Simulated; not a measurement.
**Electron–phonon scattering in ordered AlRh**

Aim: how strongly do electrons couple to phonons in ordered AlRh, and what resistivity does that give?

Calculated with an electronic-structure code; DFT LDA, scalar-relativistic, plane waves, PAW, in the first sound run; inputs show where later runs differ.

The structure was built from a prototype and need not be the compound's stable phase.

**1. Starting point**

Symmetry: P4/mmm, No. 123, tetragonal system. Conventional cell: a = 2.778 Å, b = 2.778 Å, c = 3.929 Å, α = 90.00°, β = 90.00°, γ = 90.00°. Nearest to Al lie 4 Al at 2.78 Å and 8 Rh at 2.78 Å. Nearest to Rh lie 4 Rh at 2.78 Å and 8 Al at 2.78 Å. Farther neighbours are not listed.

**2. Rough relaxation**

Large forces or a large pressure at the start call for a first relaxation with loose thresholds.

File input.yaml:

```yaml
crystal:
  lattice:
    - [2.7782, 0.0, 0.0]
    - [0.0, 2.7782, 0.0]
    - [0.0, 0.0, 3.929]
  atoms:
    - { symbol: Al, position: [0.0, 0.0, 0.0] }
    - { symbol: Rh, position: [0.5, 0.5, 0.5] }
kpoints:
  mp_grid: { grid: [8, 8, 6] }
hamiltonian:
  xc: lda
scf:
  occupations: { method: gaussian, width: 0.1 }
output:
  forces: true
  stress: true
  eigenvalues: true
relax:
  adjacent_minimum: "off"
  f_tol: 0.05
  max_steps: 80
  cell: { stress_tol: 0.5 }
```

Command:

```bash
$ dft run input.yaml --threads 4 --pin off --max-ram 8192MiB --backend cpu --events-out ev --progress --plain --runs-dir out
```

Numbers of over 12 decimals in the logs are rounded to 6 here.

The log of the run:

```text
The last accepted step is kept in <dir> (removed where the run ends without a failure and the disk answers)
Engine: dft, aarch64-unknown-linux-gnu
Pseudopotentials: kind: paw
Pseudopotential: Al, paw, valence charge 3, recommended cutoff 420 eV (normal), Al.paw
Pseudopotential: Rh, paw, valence charge 17, recommended cutoff 420 eV (normal), Rh.paw
Functional definition: SPW92
  exchange = slater_x
  correlation = pw_c
Crystal: 2 atoms, lattice volume = 30.326 Å³
Basis set: ecut = 420 eV, 609 PW (Γ)
Bands: 14, of which v1, the nominal top of the filled ones, is band 10 counted from 1 (9 counted from 0)
Symmetry: 16 space group operations
Space group: P4/mmm (ITA 123), of the structure as read, at distance tolerance 3.1e-5 Å
k-points: 60 of 384
Non-local potential: Al, projectors of the file, l = 0: 2, l = 1: 2, l = 2: 1
Non-local potential: Rh, projectors of the file, l = 0: 3, l = 1: 2, l = 2: 2, l = 3: 1
PAW form: soft (Blöchl's): semilocal exchange-correlation on the pseudo side does not see the compensation charge
PAW frozen core: Al, regenerated for the run's functional, and the local potential with it (the file was generated under x = pbe(κ = 0.804, μ = 0.219515), c = pbe(β = 0.066725))
PAW frozen core: Rh, regenerated for the run's functional, and the local potential with it (the file was generated under x = pbe(κ = 0.804, μ = 0.219515), c = pbe(β = 0.066725))
PAW one-centre angular grid: Al, 110 points (default); XC on 64 Gauss nodes
PAW one-centre angular grid: Rh, 590 points (default); XC on 64 Gauss nodes
Initial density: superposition of atomic densities (neutral atoms: chi_scale 0, normalization atom), corrected by the library's trained network
Initial wavefunctions: pseudopotential atomic-orbital guess
Functional: x = slater, c = lda
SCF iter   1: F=—  HF=-6792.801658 eV  |F-HF|=—  |Δ(HF+E_count)|=         —  Δρ=1.17e-2  dr2=4.60e-2  ethr=1.77e-3  ⟨swp⟩=4.8  Hψ=4156  notcnv=0
preconditioner: auto → none  [metal: Δε(μ)=0.077 eV  Ē_g=7.962 eV  σ=0.100 eV  W_gap=0.42  n_scr=6 (ndim 8)  ℏωp=23.4 eV  f_vac=0.000  D(μ)=1.35/eV (n_scr^D=14)  sad-step TF]
SCF iter   2: F=—  HF=-6792.797565 eV  |F-HF|=—  |Δ(HF+E_count)|=   4.09e-3  Δρ=6.58e-3  dr2=1.81e-2  ethr=2.30e-4  ⟨swp⟩=1.0  Hψ=1320  notcnv=0
SCF iter   3: F=—  HF=-6792.794422 eV  |F-HF|=—  |Δ(HF+E_count)|=   3.14e-3  Δρ=5.88e-4  dr2=9.29e-5  ethr=9.07e-5  ⟨swp⟩=1.2  Hψ=883  notcnv=0
SCF iter   4: F=—  HF=-6792.794438 eV  |F-HF|=—  |Δ(HF+E_count)|=   1.59e-5  Δρ=1.99e-4  dr2=5.86e-6  ethr=4.65e-7  ⟨swp⟩=2.2  Hψ=1193  notcnv=0
iter 5 did not close the SCF: its close was put off for the readings that it lacked (scf_convergence_deferred on its scf_iter line)
SCF iter   5: F=-6792.794438 eV  HF=-6792.794438 eV  |F-HF|=6.58e-9  |Δ(HF+E_count)|=   9.33e-9  Δρ=3.07e-5  dr2=8.11e-8  ethr=2.93e-8  ⟨swp⟩=2.4  Hψ=1320  notcnv=0
SCF iter   6: F=-6792.794438 eV  HF=-6792.794438 eV  |F-HF|=1.27e-8  |Δ(HF+E_count)|=   1.67e-8  Δρ=7.18e-6  dr2=1.65e-8  ethr=4.05e-10  ⟨swp⟩=2.6  Hψ=3212  notcnv=0
SCF 1 converged in 6 iterations: F = -6792.794438 eV  dr2 = 1.65e-8
  greatest PAW one-centre occupation: 1.000 electrons in one spin orbital (limit 2), on the Rh atom at site 1 (counted from 0), in its partial waves of l = 0
relax step   1: F+E_penalty+E_count = -6792.79443831 eV  Δ(F+E_penalty+E_count) = +0.000e0 eV  max|allowed force component| = 5.076e-29 eV/Å  Δτ_max = 0.0000 Å  P = -20.664 GPa  Ω = 30.326 Å³  (6 SCF iters, dr2 threshold 1.00e-7 eV, accepted)
Crystal: 2 atoms, lattice volume = 28.121 Å³
Basis set: ecut = 420 eV, 553 PW (Γ)
Initial density: handed on by an earlier stage of this run
Initial wavefunctions: those handed on with the density
iter 1 solved again at ethr=1.74e-4 eV; its pass at ethr=3.10e-3 eV (dr2=3.48e-2 eV) is discarded
SCF iter   1: F=—  HF=-6793.154671 eV  |F-HF|=—  |Δ(HF+E_count)|=         —  Δρ=1.03e-2  dr2=3.42e-2  ethr=1.74e-4  ⟨swp⟩=1.0  Hψ=5469  notcnv=0
preconditioner: auto → none  [metal: Δε(μ)=0.066 eV  Ē_g=8.616 eV  σ=0.100 eV  W_gap=0.35  n_scr=6 (ndim 8)  ℏωp=24.3 eV  f_vac=0.000  D(μ)=1.32/eV (n_scr^D=14)]
SCF iter   2: F=—  HF=-6793.148151 eV  |F-HF|=—  |Δ(HF+E_count)|=   6.52e-3  Δρ=3.62e-3  dr2=3.51e-3  ethr=1.71e-4  ⟨swp⟩=1.2  Hψ=893  notcnv=0
SCF iter   3: F=—  HF=-6793.147266 eV  |F-HF|=—  |Δ(HF+E_count)|=   8.85e-4  Δρ=5.79e-4  dr2=8.94e-5  ethr=1.76e-5  ⟨swp⟩=1.4  Hψ=905  notcnv=0
SCF iter   4: F=—  HF=-6793.147249 eV  |F-HF|=—  |Δ(HF+E_count)|=   1.67e-5  Δρ=8.68e-5  dr2=6.02e-7  ethr=4.47e-7  ⟨swp⟩=2.2  Hψ=1115  notcnv=0
iter 5 did not close the SCF: its close was put off for the readings that it lacked (scf_convergence_deferred on its scf_iter line)
SCF iter   5: F=-6793.147249 eV  HF=-6793.147249 eV  |F-HF|=2.27e-8  |Δ(HF+E_count)|=   2.70e-7  Δρ=2.81e-5  dr2=7.52e-8  ethr=3.01e-9  ⟨swp⟩=2.2  Hψ=1402  notcnv=0
SCF iter   6: F=-6793.147249 eV  HF=-6793.147249 eV  |F-HF|=1.26e-9  |Δ(HF+E_count)|=   2.87e-9  Δρ=6.45e-6  dr2=5.21e-9  ethr=3.76e-10  ⟨swp⟩=2.0  Hψ=3062  notcnv=0
SCF 2 converged in 6 iterations: F = -6793.147249 eV  dr2 = 5.21e-9
relax step   2: F+E_penalty+E_count = -6793.14724946 eV  Δ(F+E_penalty+E_count) = -3.528e-1 eV  max|allowed force component| = 4.753e-29 eV/Å  Δτ_max = 0.0000 Å  P = -11.483 GPa  Ω = 28.121 Å³  energy of the carried Pulay correction = +1.051e-3 eV  (6 SCF iters, dr2 threshold 2.00e-7 eV, accepted)
Crystal: 2 atoms, lattice volume = 26.814 Å³
Basis set: ecut = 420 eV, 535 PW (Γ)
iter 1 solved again at ethr=4.83e-5 eV; its pass at ethr=3.10e-3 eV (dr2=9.66e-3 eV) is discarded
SCF iter   1: F=—  HF=-6793.379688 eV  |F-HF|=—  |Δ(HF+E_count)|=         —  Δρ=6.71e-3  dr2=9.10e-3  ethr=4.83e-5  ⟨swp⟩=2.1  Hψ=5649  notcnv=0
preconditioner: auto → none  [insulator: Δε(μ)=0.110 eV  Ē_g=9.049 eV  σ=0.100 eV  W_gap=0.56  n_scr=6 (ndim 8)  ℏωp=24.8 eV  f_vac=0.000  D(μ)=0.66/eV (n_scr^D=2)  ε∞_Penn≈8.5]
SCF iter   2: F=—  HF=-6793.377649 eV  |F-HF|=—  |Δ(HF+E_count)|=   2.04e-3  Δρ=2.47e-3  dr2=8.60e-4  ethr=4.55e-5  ⟨swp⟩=1.8  Hψ=1008  notcnv=0
SCF iter   3: F=—  HF=-6793.377383 eV  |F-HF|=—  |Δ(HF+E_count)|=   2.66e-4  Δρ=4.65e-4  dr2=3.33e-5  ethr=4.30e-6  ⟨swp⟩=1.3  Hψ=917  notcnv=0
SCF iter   4: F=—  HF=-6793.377371 eV  |F-HF|=—  |Δ(HF+E_count)|=   1.25e-5  Δρ=5.97e-5  dr2=3.19e-7  ethr=1.67e-7  ⟨swp⟩=2.4  Hψ=1155  notcnv=0
iter 5 did not close the SCF: its close was put off for the readings that it lacked (scf_convergence_deferred on its scf_iter line)
SCF iter   5: F=-6793.377371 eV  HF=-6793.377371 eV  |F-HF|=8.24e-10  |Δ(HF+E_count)|=   2.80e-8  Δρ=9.12e-6  dr2=5.22e-9  ethr=1.59e-9  ⟨swp⟩=2.5  Hψ=1446  notcnv=0
SCF iter   6: F=-6793.377371 eV  HF=-6793.377371 eV  |F-HF|=1.36e-11  |Δ(HF+E_count)|=   1.37e-9  Δρ=5.20e-7  dr2=3.23e-11  ethr=2.61e-11  ⟨swp⟩=1.0  Hψ=2513  notcnv=0
SCF 3 converged in 6 iterations: F = -6793.377371 eV  dr2 = 3.23e-11
relax step   3: F+E_penalty+E_count = -6793.37737076 eV  Δ(F+E_penalty+E_count) = -2.301e-1 eV  max|allowed force component| = 2.209e-29 eV/Å  Δτ_max = 0.0000 Å  P = -4.477 GPa  Ω = 26.814 Å³  energy of the carried Pulay correction = +1.704e-3 eV  (6 SCF iters, dr2 threshold 2.00e-7 eV, accepted)
[...]
relax step   4: F+E_penalty+E_count = -6793.56545930 eV  Δ(F+E_penalty+E_count) = -1.881e-1 eV  max|allowed force component| = 1.267e-29 eV/Å  Δτ_max = 0.0000 Å  P = -0.516 GPa  Ω = 26.061 Å³  energy of the carried Pulay correction = +2.085e-3 eV  (6 SCF iters, dr2 threshold 2.00e-7 eV, accepted)
[...]
relax step   5: F+E_penalty+E_count = -6793.70362627 eV  Δ(F+E_penalty+E_count) = -1.382e-1 eV  max|allowed force component| = 1.593e-29 eV/Å  Δτ_max = 0.0000 Å  P = +0.200 GPa  Ω = 25.753 Å³  energy of the carried Pulay correction = +2.229e-3 eV  (6 SCF iters, dr2 threshold 2.00e-7 eV, accepted)
[...]
relax step   6: F+E_penalty+E_count = -6793.73583379 eV  Δ(F+E_penalty+E_count) = -3.221e-2 eV  max|allowed force component| = 3.200e-29 eV/Å  Δτ_max = 0.0000 Å  P = +1.531 GPa  Ω = 25.507 Å³  energy of the carried Pulay correction = +2.348e-3 eV  (6 SCF iters, dr2 threshold 2.00e-7 eV, accepted)
[...]
relax step   7: F+E_penalty+E_count = -6793.74258185 eV  Δ(F+E_penalty+E_count) = -6.748e-3 eV  max|allowed force component| = 2.884e-29 eV/Å  Δτ_max = 0.0000 Å  P = +0.571 GPa  Ω = 25.580 Å³  energy of the carried Pulay correction = +2.296e-3 eV  (6 SCF iters, dr2 threshold 2.00e-7 eV, accepted)
[...]
relax step   8: F+E_penalty+E_count = -6793.74412675 eV  Δ(F+E_penalty+E_count) = -1.545e-3 eV  max|allowed force component| = 4.930e-32 eV/Å  Δτ_max = 0.0000 Å  P = -0.657 GPa  Ω = 25.719 Å³  energy of the carried Pulay correction = +2.225e-3 eV  (6 SCF iters, dr2 threshold 2.00e-7 eV, accepted)
[...]
relax step   9: F+E_penalty+E_count = -6793.74474478 eV  Δ(F+E_penalty+E_count) = -6.180e-4 eV  max|allowed force component| = 9.466e-30 eV/Å  Δτ_max = 0.0000 Å  P = +0.032 GPa  Ω = 25.637 Å³  energy of the carried Pulay correction = +2.268e-3 eV  (6 SCF iters, dr2 threshold 2.00e-7 eV, accepted)
Initial wavefunctions: pseudopotential atomic-orbital guess (no wavefunctions were taken with the density)
iter 1 solved again at ethr=5.44e-8 eV; its pass at ethr=3.10e-3 eV (dr2=1.09e-5 eV) is discarded
SCF iter   1: F=—  HF=-6793.746075 eV  |F-HF|=—  |Δ(HF+E_count)|=         —  Δρ=9.77e-4  dr2=8.82e-6  ethr=5.44e-8  ⟨swp⟩=3.0  Hψ=6463  notcnv=0
preconditioner: auto → none  [insulator: Δε(μ)=0.130 eV  Ē_g=9.568 eV  σ=0.100 eV  W_gap=0.51  n_scr=6 (ndim 8)  ℏωp=25.4 eV  f_vac=0.000  D(μ)=0.65/eV (n_scr^D=6)  ε∞_Penn≈8.1]
SCF iter   2: F=—  HF=-6793.746136 eV  |F-HF|=—  |Δ(HF+E_count)|=   6.11e-5  Δρ=4.82e-4  dr2=1.96e-6  ethr=4.41e-8  ⟨swp⟩=1.0  Hψ=840  notcnv=0
SCF iter   3: F=—  HF=-6793.746152 eV  |F-HF|=—  |Δ(HF+E_count)|=   1.58e-5  Δρ=4.00e-5  dr2=5.81e-8  ethr=9.80e-9  ⟨swp⟩=1.0  Hψ=840  notcnv=0
iter 4 did not close the SCF: its close was put off for the readings that it lacked (scf_convergence_deferred on its scf_iter line)
SCF iter   4: F=-6793.746152 eV  HF=-6793.746152 eV  |F-HF|=2.03e-9  |Δ(HF+E_count)|=   1.13e-7  Δρ=5.22e-6  dr2=4.87e-10  ethr=2.90e-10  ⟨swp⟩=2.5  Hψ=1332  notcnv=0
iter 5 did not close the SCF: its close was put off for the readings that it lacked (scf_convergence_deferred on its scf_iter line)
SCF iter   5: F=-6793.746152 eV  HF=-6793.746152 eV  |F-HF|=0.00e0  |Δ(HF+E_count)|=   2.09e-9  Δρ=5.76e-7  dr2=1.89e-11  ethr=2.44e-12  ⟨swp⟩=2.3  Hψ=1372  notcnv=0
SCF iter   6: F=-6793.746152 eV  HF=-6793.746152 eV  |F-HF|=1.82e-12  |Δ(HF+E_count)|=  4.55e-12  Δρ=4.57e-8  dr2=1.17e-13  ethr=1.00e-12  ⟨swp⟩=2.1  Hψ=2561  notcnv=0
SCF 10 converged in 6 iterations: F = -6793.746152 eV  dr2 = 1.17e-13
relax step  10: F+E_penalty+E_count = -6793.74615188 eV  Δ(F+E_penalty+E_count) = -1.407e-3 eV  max|allowed force component| = 3.205e-30 eV/Å  Δτ_max = 0.0000 Å  P = +0.134 GPa  Ω = 25.637 Å³  stress off target by 2.25e-1 GPa  SCF on the basis re-selected at this cell (its energy is not comparable with the rows above)  (6 SCF iters)
basis re-selected at this cell: Δ(F+E_penalty+E_count) = -1.407e-3 eV, ΔP = +0.102 GPa vs the last step (what re-selecting the basis moved, of the pressure what is left beyond the Pulay correction that the steps carried, after the strain that the cell walked since its last selection, with what the two solves' SCF thresholds leave and, on support functions, any second-order correction that the steps lacked; it is no measure of the basis error at this ecutwfc). The dense FFT grid was sized anew with the basis: this SCF ran on 20×20×20 points, the steps before it on 20×20×27, so part of this shift can come from that change (see relax.cell in the input reference). [rest of the remark cut]
SCF converged after 6 iterations
Free energy (F): -6793.746152 eV
Harris-Foulkes:  -6793.746152 eV  (|F-HF|=1.82e-12)
Internal energy: -6793.742888 eV  (E = F + TS)
E sigma→0 (E₀):  -6793.744520 eV
Entropy (-TS):   -0.003263 eV (-1.632 meV/atom)
Fermi energy:    17.485211 eV
--- Per-component energies (eV) ---
  E_band       = -139.682623
  E_kinetic    = 604.814766
  E_local      = -2145.565219  (includes V_loc(G=0)·N_el)
  E_nonlocal   = 371.573298
  E_hartree    = 810.528730
  E_xc         = -263.180677
  E_vxc        = -311.662222  (∫ρ·V_xc dr)
  E_paw        = -3908.351307  (= ΣΔE_a)
  E_vpaw       = -279.901476  (= ΣTr[D̂ρ^β])
  E_aug_tail   = 0.000771  (compensation charges beyond the density's cutoff)
  E_ewald      = -2264.241448
  E_core_change = 0.678199  (= ΣΔE_core)
  E_smearing   = -0.003263  (= −TS)
  E_closure    = 0.000000  (closes the sum)
  Σ components = -6793.746152   (vs F -6793.746152, Δ=0.00e0)
--- Forces (eV/Å), atoms counted from 1 ---
  atom   1  Al     0.00000000     0.00000000     0.00000000
  atom   2  Rh     0.00000000    -0.00000000     0.00000000
  max |Σ_I F_I| component: 6.41e-30 eV/Å
--- Stress (GPa, compression-positive) ---
        0.088875       0.000000       0.000000
        0.000000       0.088875       0.000000
        0.000000       0.000000       0.225202
  P = ⅓ Tr σ = 0.1343 GPa (1.343 kbar)
--- Band table (eV; the first three rows and the last of 60) ---
  k-point 0: bands = [... 6 lower, 12.2392, 15.6716, 15.6716, 15.6767, 22.5046, 22.5399, 22.5399, 27.1417]
  k-point 1: bands = [... 6 lower, 12.3986, 15.1924, 15.1924, 15.7310, 20.3866, 23.4475, 23.4475, 26.2694]
  k-point 2: bands = [... 6 lower, 12.7544, 14.4257, 14.4257, 15.8422, 18.2019, 24.7538, 25.4979, 25.4979]
  k-point 59: bands = [... 6 lower, 11.3355, 16.9641, 16.9667, 19.2524, 20.2700, 20.2776, 20.2776, 24.3911]
--- Relaxed structure (9 steps of the walk, 9 accepted, 1 SCFs on fresh bases) ---
  F+E_penalty+E_count = -6793.74615188 eV   max|allowed force component| = 3.205e-30 eV/Å   (the final SCF, on the basis selected at the relaxed cell)
  cell:  # Å, volume = 25.6374 Å³
    - [2.947541, 0, 0.0]
    - [0, 2.947541, 0.0]
    - [0.0, 0.0, 2.950903]
  atoms:
    - { symbol: Al, position: [0, 0, 0.0] }
    - { symbol: Rh, position: [0.5, 0.5, 0.5] }
```

Run time: 3.9 s. Hardware: 4 threads of Arm Neoverse V2, shared host; peak memory 0.3 GiB.

Step by step:

| step | energy less that of the first step (eV) | largest force component (eV/Å) | pressure (GPa) | volume (Å³) |
| --- | --- | --- | --- | --- |
| 1 | 0.0000 | 0.0000 | -20.66 | 30.33 |
| 2 | -0.3528 | 0.0000 | -11.48 | 28.12 |
| 3 | -0.5829 | 0.0000 | -4.48 | 26.81 |
| 4 | -0.7710 | 0.0000 | -0.52 | 26.06 |
| 5 | -0.9092 | 0.0000 | 0.20 | 25.75 |
| 6 | -0.9414 | 0.0000 | 1.53 | 25.51 |
| 7 | -0.9481 | 0.0000 | 0.57 | 25.58 |
| 8 | -0.9497 | 0.0000 | -0.66 | 25.72 |
| 9 | -0.9503 | 0.0000 | 0.03 | 25.64 |
| 10* | -0.9517 | 0.0000 | 0.13 | 25.64 |

Relaxation steps marked * repeat the geometry before them on a plane-wave basis chosen anew for their cell, so energy and pressure can jump there.

Forces are held to the 16 operations that the run works with; a distortion that breaks them can't arise in this run.

| cell as run | before | after | change |
| --- | --- | --- | --- |
| a (Å) | 2.778 | 2.948 | +6.1 % |
| b (Å) | 2.778 | 2.948 | +6.1 % |
| c (Å) | 3.929 | 2.951 | -24.9 % |
| volume (Å³/atom) | 15.16 | 12.82 | -15.5 % |

Final coordinates:

```cif
data_structure
_symmetry_space_group_name_H-M 'P 1'
_symmetry_Int_Tables_number 1
_cell_length_a 2.9475
_cell_length_b 2.9475
_cell_length_c 2.9509
_cell_angle_alpha 90.000
_cell_angle_beta 90.000
_cell_angle_gamma 90.000
_cell_volume 25.64
loop_
_atom_site_label
_atom_site_type_symbol
_atom_site_fract_x
_atom_site_fract_y
_atom_site_fract_z
_atom_site_occupancy
Al1 Al 0.00000 0.00000 0.00000 1
Rh2 Rh 0.50000 0.50000 0.50000 1
```

Numbers from this step:

```
pressure          : 0.1343 GPa
volume per atom   : 12.82 Å³
metallic on mesh  : yes
gap on the k-mesh : 0 eV
```

The largest force is now zero by symmetry and the largest stress component 0.23 GPa.

[end of part 1 of 4]

[Logs are printed without paths, hosts, clocks, repeated set-up lines and the standing remarks that a program may print on its own settings, such as how far it seeks lower states.]

[Hosts, paths, dates, database ids (printed as entryN), source tags and the programs' standing remarks are cut or masked in the printed files.]
